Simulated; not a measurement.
# Ga2S3 (alpha (ferroelectric) quintuple layer): a band-gap study from PBE to G0W0 at the band limit

The study climbs from cheap functionals to G0W0 on Ga2S3 (alpha (ferroelectric) quintuple layer) and then asks what each convergence step is worth.

Main program and level: unnamed code; density functionals, hybrids, G0W0, plane waves, PAW.

### Step 1. The starting structure

The cell holds 5 atoms: 3 S and 2 Ga. Cell: a = 3.646 Å, b = 3.646 Å, c = 35.100 Å, α = 90.0°, β = 90.0°, γ = 120.0°. Vacuum lies along c.

The structure was relaxed with PBE. The runs that relaxed it are not among those shown. The Coulomb interaction is cut off across the vacuum.

### Step 2. PBE bands

Levels along a band path, at the cheap level, show where the edges lie and whether the meshes to come will hold them.

This step: DFT, PBE, plane waves, PAW; PAW set soft_1.

The input, input.yaml:

```yaml
crystal:
  lattice:
    - [3.6458057, 0.0, 0.0]
    - [-1.82290285, 3.1573603534, 0.0]
    - [0.0, 0.0, 35.1]
  atoms:
    - { symbol: S, position: [0.0, 0.0, 0.5847783428] }
    - { symbol: Ga, position: [0.3333333333, 0.6666666667, 0.5548184617] }
    - { symbol: S, position: [0.3333333333, 0.6666666667, 0.4916661319] }
    - { symbol: Ga, position: [0.6666666667, 0.3333333333, 0.4476090537] }
    - { symbol: S, position: [0.0, 0.0, 0.4152216572] }
  periodic: [true, true, false]
kpoints:
  mp_grid: { grid: [6, 6, 1] }
  band_path:
    path:
      - [0, 0, 0]
      - [0.5, 0, 0]
      - [0.3333333333333, 0.3333333333333, 0]
      - [0, 0, 0]
    npoints: 10
hamiltonian:
  xc: pbe
  pseudopotentials: { kind: paw, paw: { folder: soft_1 } }
scf:
  occupations: { method: fermi_dirac, width: 0.02 }
  n_extra_bands: 5
output:
  eigenvalues: true
  write_density: true
  write_potential: true
  elf: true
  volumetric_format: npy
```

Command:

```
dft run input.yaml --threads 4 --pin off --max-ram 17510MiB --backend cpu --events-out ev --progress --plain --runs-dir out
```

Numbers of over 12 decimals in the logs are rounded to 6 here.

The program printed:

```text
scf.n_extra_bands = 5 over 22 filled bands (N_el = 44.0): the run solves 27 bands
Engine: dft, aarch64-unknown-linux-gnu
Pseudopotentials: kind: paw
Pseudopotential: S, paw, valence charge 6, recommended cutoff 420 eV (normal), soft_1/S.paw
Pseudopotential: Ga, paw, valence charge 13, recommended cutoff 420 eV (normal), soft_1/Ga.paw
Functional definition: PBE
  parameter kappa = 0.804
  parameter beta = 0.066725
  exchange = pbe_x(kappa = kappa, mu = beta*pi^2/3)
  correlation = pbe_c(beta = beta)
Crystal: 5 atoms, lattice volume = 404.040 Å³
Basis set: ecut = 420 eV, 7797 PW (Γ)
Bands: 27, of which v1, the nominal top of the filled ones, is band 22 counted from 1 (21 counted from 0)
Symmetry: 6 space group operations
Space group: P3m1 (ITA 156), of the structure as read, at distance tolerance 7.4e-5 Å
k-points: 7 of 36 (time reversal used)
Non-local potential: S, projectors of the file, l = 0: 2, l = 1: 2, l = 2: 1
Non-local potential: Ga, projectors of the file, l = 0: 2, l = 1: 2, l = 2: 3, l = 3: 1
PAW form: soft (Blöchl's): semilocal exchange-correlation on the pseudo side does not see the compensation charge
PAW one-centre angular grid: S, 110 points (default); XC on 64 Gauss nodes
PAW one-centre angular grid: Ga, 590 points (default); XC on 64 Gauss nodes
Initial density: superposition of atomic densities (neutral atoms: chi_scale 0, normalization atom)
Initial wavefunctions: pseudopotential atomic-orbital guess
Functional: x = pbe(κ = 0.804, μ = 0.219515), c = pbe(β = 0.066725)
SCF iter   1: F=—  HF=-10276.095305 eV  |F-HF|=—  |Δ(HF+E_count)|=         —  Δρ=2.53e-2  dr2=3.52e0  ethr=3.10e-3  ⟨swp⟩=14.9  Hψ=1512  notcnv=0
preconditioner: auto → Resta (q_TF=auto, 1.885 Å⁻¹)  ε∞=1.9  [insulator: Δε(μ)=2.481 eV  Ē_g=13.289 eV  σ=0.020 eV  W_gap=1.00  n_scr=20 (ndim 8)  ℏωp=12.3 eV  f_vac=0.721  D(μ)=0.00/eV (n_scr^D=0)  ε∞_Penn≈1.9  vacuum switching on, ρ_ref=1.3e-2 e/Å³]
SCF iter   2: F=—  HF=-10275.443927 eV  |F-HF|=—  |Δ(HF+E_count)|=   6.51e-1  Δρ=1.27e-2  dr2=2.40e0  ethr=3.10e-3  ⟨swp⟩=5.1  Hψ=532  notcnv=0  defer=7
SCF iter   3: F=—  HF=-10275.465162 eV  |F-HF|=—  |Δ(HF+E_count)|=   2.12e-2  Δρ=9.41e-3  dr2=2.14e0  ethr=3.10e-3  ⟨swp⟩=4.4  Hψ=350  notcnv=0  defer=6
SCF iter   4: F=—  HF=-10275.246593 eV  |F-HF|=—  |Δ(HF+E_count)|=   2.19e-1  Δρ=4.46e-3  dr2=7.69e-2  ethr=3.10e-3  ⟨swp⟩=3.4  Hψ=305  notcnv=0  defer=7
SCF iter   5: F=—  HF=-10275.242295 eV  |F-HF|=—  |Δ(HF+E_count)|=   4.30e-3  Δρ=1.08e-3  dr2=8.22e-3  ethr=1.75e-4  ⟨swp⟩=4.4  Hψ=447  notcnv=0  defer=7
SCF iter   6: F=—  HF=-10275.242104 eV  |F-HF|=—  |Δ(HF+E_count)|=   1.91e-4  Δρ=3.40e-4  dr2=1.44e-3  ethr=1.87e-5  ⟨swp⟩=4.9  Hψ=434  notcnv=0  defer=7
SCF iter   7: F=—  HF=-10275.241940 eV  |F-HF|=—  |Δ(HF+E_count)|=   1.64e-4  Δρ=1.45e-4  dr2=6.64e-5  ethr=3.28e-6  ⟨swp⟩=3.3  Hψ=350  notcnv=0  defer=7
SCF iter   8: F=—  HF=-10275.242007 eV  |F-HF|=—  |Δ(HF+E_count)|=   6.74e-5  Δρ=3.82e-5  dr2=1.94e-5  ethr=1.51e-7  ⟨swp⟩=3.4  Hψ=470  notcnv=0  defer=7
SCF iter   9: F=—  HF=-10275.242009 eV  |F-HF|=—  |Δ(HF+E_count)|=   1.96e-6  Δρ=1.63e-5  dr2=1.45e-6  ethr=4.40e-8  ⟨swp⟩=2.1  Hψ=354  notcnv=0  defer=7
SCF iter  10: F=—  HF=-10275.242010 eV  |F-HF|=—  |Δ(HF+E_count)|=   8.28e-7  Δρ=6.59e-6  dr2=2.16e-7  ethr=3.29e-9  ⟨swp⟩=3.0  Hψ=429  notcnv=0  defer=7
SCF iter  11: F=-10275.242010 eV  HF=-10275.242010 eV  |F-HF|=3.87e-9  |Δ(HF+E_count)|=   9.31e-8  Δρ=1.43e-6  dr2=1.60e-8  ethr=2.27e-10  ⟨swp⟩=16.9  Hψ=970  notcnv=0
SCF 1 converged in 11 iterations: F = -10275.242010 eV  dr2 = 1.60e-8
[...]
NSCF: frozen V_eff on 31 k-points
WARN: The output density's exchange-correlation potential varies sharply where the density is thin. Do not read a vacuum level from v_tot or v_xc, or from such a field of the output density. On a cell that repeats whose density bears no net charge and no dipole along the vacuum's axis use v_es (v_loc + v_h of the components); under efield.dipole_correction with no amplitude use v_es + v_field, which holds any externa [...]
SCF converged after 11 iterations
Free energy (F): -10275.242010 eV
Harris-Foulkes:  -10275.242010 eV  (|F-HF|=3.87e-9)
Internal energy: -10275.242010 eV  (E = F + TS)
E sigma→0 (E₀):  -10275.242010 eV
Fermi energy:    -5.279581 eV
--- Per-component energies (eV) ---
  E_band       = -684.335845
  E_kinetic    = 537.954787
  E_local      = -98898.530027  (includes V_loc(G=0)·N_el)
  E_nonlocal   = -78.545577
  E_hartree    = 49482.721977
  E_xc         = -390.831538
  E_vxc        = -356.891634  (∫ρ·V_xc dr)
  E_paw        = -5814.806681  (= ΣΔE_a)
  E_vpaw       = -853.771655  (= ΣTr[D̂ρ^β])
  E_aug_tail   = -0.000422  (compensation charges beyond the density's cutoff)
  E_ewald      = 44886.795469
  E_smearing   = -0.000000  (= −TS)
  E_closure    = -0.000000  (closes the sum)
  Σ components = -10275.242010   (vs F -10275.242010, Δ=0.00e0)
--- Band table (eV; the first three rows and the last of 7) ---
  k-point 0: bands = [... 18 lower, -6.4486, -6.4486, -6.3178, -6.3178, -4.4746, -3.2067, -1.6441 (-1.6441°), -1.1248, ... 1 higher]
  k-point 1: bands = [... 18 lower, -7.2608, -7.1446, -6.8269, -6.1204, -3.5697, -2.7254, -1.8003 (-1.8003°), -0.8297, ... 1 higher]
  k-point 2: bands = [... 18 lower, -7.9891, -7.8760, -6.9382, -6.2622, -3.9867, -3.4186, -2.3134, -0.6630, ... 1 higher]
  k-point 6: bands = [... 18 lower, -8.7531, -8.4566, -7.9700, -6.4649, -3.5364, -2.8322, -1.3622, -0.3731, ... 1 higher]
  ° read free of the cell's end (the report's vacuum.weakly_bound_levels)
```

The job ended after 7 s (4 threads of Arm Neoverse V2, shared host; peak memory 0.63 GiB; 26 s of CPU time).

The column dr2 measures how far the density is from self-consistency, as an energy; F and HF (Harris–Foulkes) agree once it is small.

Numbers from this step:

| Property | Result |
| --- | --- |
| filled bands | 22 |
| gap | 1.646 eV |
| valence top at | k = (0.150, 0.000, 0.000) |
| conduction bottom at | Γ |
| least direct gap | 1.843 eV |
| cell height | 35.1 Å |
| thickness between outer atoms | 5.951 Å |
| ionisation potential (top face) | 5.426 eV |
| electron affinity (top face) | 3.780 eV |

The gap is indirect, with the least direct gap 0.20 eV higher.

The electronic bands at the labelled points (eV, zero at the top of the highest nominally filled band):

```tsv
point	band 19	band 20	band 21	band 22	band 23	band 24	band 25	band 26
Γ	-0.33	-0.33	-0.20	-0.20	1.65	2.91	4.48	5.00
halfway	-1.57	-1.43	-0.80	-0.05	2.48	3.10	4.11	5.46
M	-2.20	-2.04	-0.78	-0.24	1.84	2.21	3.40	5.22
halfway	-2.44	-2.25	-1.27	-0.40	2.49	2.94	4.14	5.39
K	-2.63	-2.34	-1.85	-0.34	2.58	3.29	4.76	5.75
halfway	-2.39	-1.07	-0.86	-0.50	2.91	3.50	4.44	4.91
Γ	-0.33	-0.33	-0.20	-0.20	1.65	2.91	4.48	5.00
```

Electrostatic potential energy in the ca plane at fractional y = 0.667, with atoms of Ga and S within 0.2 Å of it. With pseudopotentials it is smooth inside the atoms' cores, unlike the true potential.

Values in eV, 6 rows by 16 columns, each cell a mean:
```
  1   1   1   1   1   1  -1  -7  -9  -5  -2  -2  -5  -8  -3  -1
  1   1   1   1   1   1  -1  -5  -8  -5  -2  -3  -6  -7  -2  -1
  1   1   1   1   1   1   0  -2  -4  -9 -17  -8 -12  -8  -2  -1
  1   1   1   1   1   1   0  -1  -2 -20 -30 -13   0 -10  -2  -1
  1   1   1   1   1   1   0  -1  -3 -17 -29 -13  -3 -10  -2  -1
  1   1   1   1   1   1   0  -3  -5  -6  -9  -6 -12  -7  -2  -1
```
Columns run along c (16.0 Å, from fractional 0.20 to 0.66 of the cell; values clipped at the 3rd and 97th percentile), rows up along a (3.6 Å). Atoms in or near the plane, at fractional coordinates: Ga at (0.55, 0.33), S at (0.49, 0.33).

ELF in the ca plane at fractional y = 0.667, with atoms of Ga and S within 0.2 Å of it. It is the smooth field of the valence electrons, not physical close to the nuclei.

Values, 6 rows by 16 columns, each cell a mean:
```
0.00 0.00 0.00 0.00 0.00 0.10 0.53 0.76 0.45 0.19 0.18 0.07 0.40 0.70 0.58 0.14
0.00 0.00 0.00 0.00 0.00 0.08 0.46 0.70 0.42 0.27 0.37 0.14 0.37 0.67 0.51 0.11
0.00 0.00 0.00 0.00 0.00 0.02 0.14 0.29 0.19 0.60 0.79 0.43 0.22 0.35 0.17 0.02
0.00 0.00 0.00 0.00 0.00 0.00 0.01 0.03 0.08 0.60 0.37 0.50 0.06 0.17 0.03 0.00
0.00 0.00 0.00 0.00 0.00 0.00 0.03 0.07 0.09 0.64 0.54 0.50 0.10 0.20 0.05 0.00
0.00 0.00 0.00 0.00 0.00 0.03 0.24 0.45 0.28 0.51 0.76 0.36 0.28 0.48 0.28 0.04
```
Columns run along c (16.0 Å, from fractional 0.20 to 0.66 of the cell), rows up along a (3.6 Å). Atoms in or near the plane, at fractional coordinates: Ga at (0.55, 0.33), S at (0.49, 0.33).

### Step 3. PBE+SOC

Spin-orbit coupling can split or shift the edges; a non-collinear run measures by how much.

This step: DFT, PBE with spin-orbit coupling, plane waves, PAW; PAW set soft_1.

input.yaml: that of step 2 with these lines changed.

```diff
@@ -13,3 +13,3 @@
 kpoints:
-  mp_grid: { grid: [6, 6, 1] }
+  mp_grid: { grid: [9, 9, 1] }
   band_path:
@@ -23,11 +23,10 @@
   xc: pbe
-  pseudopotentials: { kind: paw, paw: { folder: soft_1 } }
+  pseudopotentials: { kind: paw_fr, paw: { folder: soft_1 } }
 scf:
-  occupations: { method: fermi_dirac, width: 0.02 }
-  n_extra_bands: 5
+  occupations: { method: fixed }
+  n_extra_bands: 10
+magnetization:
+  noncollinear: true
+  spin_orbit: true
 output:
   eigenvalues: true
-  write_density: true
-  write_potential: true
-  elf: true
-  volumetric_format: npy
```

The program printed:

```text
[...]
non-collinear run that drives no moment, with spin-orbit: no starting moment large enough to seed its density (crystal.atoms[].spin), no starting occupations that ask for one, no magnetisation constraint and no magnetic field, so the semilocal B_xc is pinned to zero
Crystal: 5 atoms, lattice volume = 404.040 Å³
Basis set: ecut = 420 eV, 7797 PW (Γ)
[...]
k-point 1: bands = [... 40 lower, -6.6058, -6.5924, -6.1411, -6.1409, -3.8858, -3.8800, -2.7759, -2.7558, ... 6 higher]
  k-point 2: bands = [... 40 lower, -6.9189, -6.8951, -6.1502, -6.1501, -3.5587, -3.5520, -2.9125, -2.9047, ... 6 higher]
  k-point 11: bands = [... 40 lower, -7.9829, -7.9624, -6.4748, -6.4607, -3.5420, -3.5355, -2.8441, -2.8248, ... 6 higher]
  ° read free of the cell's end (the report's vacuum.weakly_bound_levels)
[key lines of the parts left out:]
SCF converged after 11 iterations
Magnetization: |M| = 0.0000 μB,  M = (+0.0000, +0.0000, +0.0000) μB
Free energy (F): -10275.426077 eV
Fermi energy:    -6.140944 eV
```

It took 62 s on 4 threads; peak memory 1.9 GiB; 4 min of CPU time.

This step gave:

* gap: 1.646 eV
* valence top at: k = (0.150, 0.000, 0.000)
* conduction bottom at: Γ
* least direct gap: 1.815 eV
* ionisation potential (top face): 5.428 eV
* electron affinity (top face): 3.782 eV

The gap is that of PBE.

### Step 4. r2SCAN

r2SCAN sits between gradient functionals and hybrids in what it does to gaps, at little more than semilocal cost.

This step: DFT, r2SCAN, plane waves, PAW; PAW set soft_1.

input.yaml, the sections that differ from step 3:

```yaml
kpoints:
  mp_grid: { grid: [9, 9, 1] }
  band_path:
    path:
      - [0.0, 0.0, 0.0]
      - [0.5, 0.0, 0.0]
      - [0.3333333333, 0.3333333333, 0.0]
      - [0.15, 0.0, 0.0]
    npoints: 1
hamiltonian:
  xc: r2scan
  pseudopotentials: { kind: paw, paw: { folder: soft_1 } }
scf:
  occupations: { method: fixed }
  n_extra_bands: 5
# crystal, output: as in step 3
# magnetization: removed
```

The program printed:

```text
[...]
Crystal: 5 atoms, lattice volume = 404.040 Å³
Basis set: ecut = 500 eV, 10363 PW (Γ), exchange–correlation on 108×108×1024 points (64 copies of the dense FFT grid, shifted against one another)
Bands: 27, of which v1, the nominal top of the filled ones, is band 22 counted from 1 (21 counted from 0)
Symmetry: 6 space group operations
[...]
k-points: 12 of 81 (time reversal used)
[...]
k-point 1: bands = [... 18 lower, -7.3767, -7.1816, -6.9080, -6.4448, -3.7410, -2.5531 (-2.5531°), -1.5187 (-1.5187°), -0.8011, ... 1 higher]
  k-point 2: bands = [... 18 lower, -7.8930, -7.7498, -7.1999, -6.4546, -3.4609, -2.7756, -1.8116 (-1.8116°), -0.4142, ... 1 higher]
  k-point 11: bands = [... 18 lower, -9.1295, -8.8515, -8.3053, -6.7524, -3.5154, -2.7342, -1.2424, -0.2024, ... 1 higher]
  ° read free of the cell's end (the report's vacuum.weakly_bound_levels)
[key lines of the parts left out:]
SCF converged after 10 iterations
Free energy (F): -10301.606592 eV
Fermi energy:    -6.444813 eV
```

Run time: 12 s. Hardware: 4 threads; peak memory 1.2 GiB.

Numbers from this step:

```
gap                             : 2.108 eV
valence top at                  : k = (0.150, 0.000, 0.000)
conduction bottom at            : Γ
least direct gap                : 2.323 eV
ionisation potential (top face) : 5.652 eV
electron affinity (top face)    : 3.545 eV
```

The gap stands +0.46 eV against PBE.

### Step 5. HSE06

The screened hybrid is the usual rung above semilocal functionals: a quarter of exact exchange, cut off beyond a few ångström.

This step: DFT, HSE06, plane waves, PAW; PAW set soft_1.

input.yaml: that of step 4 with these lines changed.

```diff
@@ -13,3 +13,3 @@
 kpoints:
-  mp_grid: { grid: [9, 9, 1] }
+  mp_grid: { grid: [6, 6, 1] }
   band_path:
@@ -22,3 +22,3 @@
 hamiltonian:
-  xc: r2scan
+  xc: hse06
   pseudopotentials: { kind: paw, paw: { folder: soft_1 } }
@@ -27,2 +27,3 @@
   n_extra_bands: 5
+  convergence: { dr2_threshold: 1.0e-10 }
 output:
```

The program printed:

```text
[...]
davidson cushion auto → on  (no smearing: the cushion is to keep the highest requested band from converging to the state above it; pin scf.eigensolver.cushion to override)
Crystal: 5 atoms, lattice volume = 404.040 Å³
Basis set: ecut = 420 eV, 7797 PW (Γ)
Bands: 27, of which v1, the nominal top of the filled ones, is band 22 counted from 1 (21 counted from 0)
Symmetry: 6 space group operations
[...]
k-points: 7 of 36 (time reversal used)
[...]
k-point 0: bands = [... 18 lower, -7.0930, -7.0930, -6.9837, -6.9837, -4.1607, -2.7507, -1.3284, -1.0407, ... 1 higher]
  k-point 1: bands = [... 18 lower, -7.9687, -7.8582, -7.5270, -6.7603, -3.2019, -2.2862, -1.4620, -0.6475, ... 1 higher]
  k-point 2: bands = [... 18 lower, -8.8118, -8.6538, -7.6321, -6.9219, -3.6935, -3.0587, -2.0086, -0.2874, ... 1 higher]
  k-point 6: bands = [... 18 lower, -9.6389, -9.3729, -8.7004, -7.1480, -3.2565, -2.3958, -0.9253, 0.0272, ... 1 higher]
  the weakly bound empty levels are not read free of the cell's end (exact_exchange)
[key lines of the parts left out:]
Free energy (F): -10277.978494 eV
Fermi energy:    -6.760296 eV
```

It took 1.8 min on 4 threads; peak memory 5.6 GiB.

This step gave:

```
gap                             : 2.599 eV
valence top at                  : k = (0.150, 0.000, 0.000)
conduction bottom at            : Γ
least direct gap                : 2.823 eV
ionisation potential (top face) : 5.957 eV
electron affinity (top face)    : 3.358 eV
```

The gap stands +0.95 eV against PBE.

### Step 6. PBE0

PBE0 differs from HSE06 by long-range exchange, so the pair shows what that tail is worth.

This step: DFT, PBE0, plane waves, PAW; PAW set soft_1.

input.yaml: that of step 5 with these lines changed.

```diff
@@ -22,3 +22,3 @@
 hamiltonian:
-  xc: hse06
+  xc: pbe0
   pseudopotentials: { kind: paw, paw: { folder: soft_1 } }
@@ -27,4 +27,7 @@
   n_extra_bands: 5
-  convergence: { dr2_threshold: 1.0e-10 }
 output:
   eigenvalues: true
+  write_density: true
+  write_potential: true
+  elf: true
+  volumetric_format: npy
```

The program printed:

```text
[...]
Crystal: 5 atoms, lattice volume = 404.040 Å³
Basis set: ecut = 420 eV, 7797 PW (Γ)
Bands: 27, of which v1, the nominal top of the filled ones, is band 22 counted from 1 (21 counted from 0)
Symmetry: 6 space group operations
[...]
k-points: 7 of 36 (time reversal used)
[...]
k-point 0: bands = [... 18 lower, -7.4620, -7.4620, -7.3434, -7.3434, -3.8433, -2.4215, -1.0316, -0.8106, ... 1 higher]
  k-point 1: bands = [... 18 lower, -8.3462, -8.2322, -7.9060, -7.1224, -2.8645, -1.9389, -1.1177, -0.4409, ... 1 higher]
  k-point 2: bands = [... 18 lower, -9.1986, -9.0345, -8.0137, -7.2894, -3.3589, -2.7112, -1.6565, 0.0565, ... 1 higher]
  k-point 6: bands = [... 18 lower, -10.0412, -9.7726, -9.0828, -7.5268, -2.9108, -2.0382, -0.5531, 0.3921, ... 1 higher]
  the weakly bound empty levels are not read free of the cell's end (exact_exchange)
[key lines of the parts left out:]
Free energy (F): -10278.626018 eV
Fermi energy:    -7.122390 eV
```

Run time: 1.7 min. Hardware: 4 threads; peak memory 5.6 GiB; 6.6 min of CPU time.

Numbers from this step:

```yaml
gap: 3.278 eV
valence_top_at: k = (0.150, 0.000, 0.000)
conduction_bottom_at: Γ
least_direct_gap: 3.500 eV
ionisation_potential_top_face: 6.311 eV
electron_affinity_top_face: 3.033 eV
```

The gap stands +1.63 eV against PBE.

[end of part 1 of 2]

[Paths, hosts, dates, memory and timing lines, banners, echoed tables and standing remarks are left out of the program output.]

[Logs are printed without paths, hosts, clocks, repeated set-up lines and the standing remarks that a program may print on its own settings, such as how far it seeks lower states.]

[Runs of the session that timed out or met a known fault of the program may be left out.]

[Cells called generated may have been cut or substituted from an entry of the Crystallography Open Database or the Materials Project.]

[Hosts, paths, dates, database ids (printed as entryN), source tags and the programs' standing remarks are cut or masked in the printed files.]
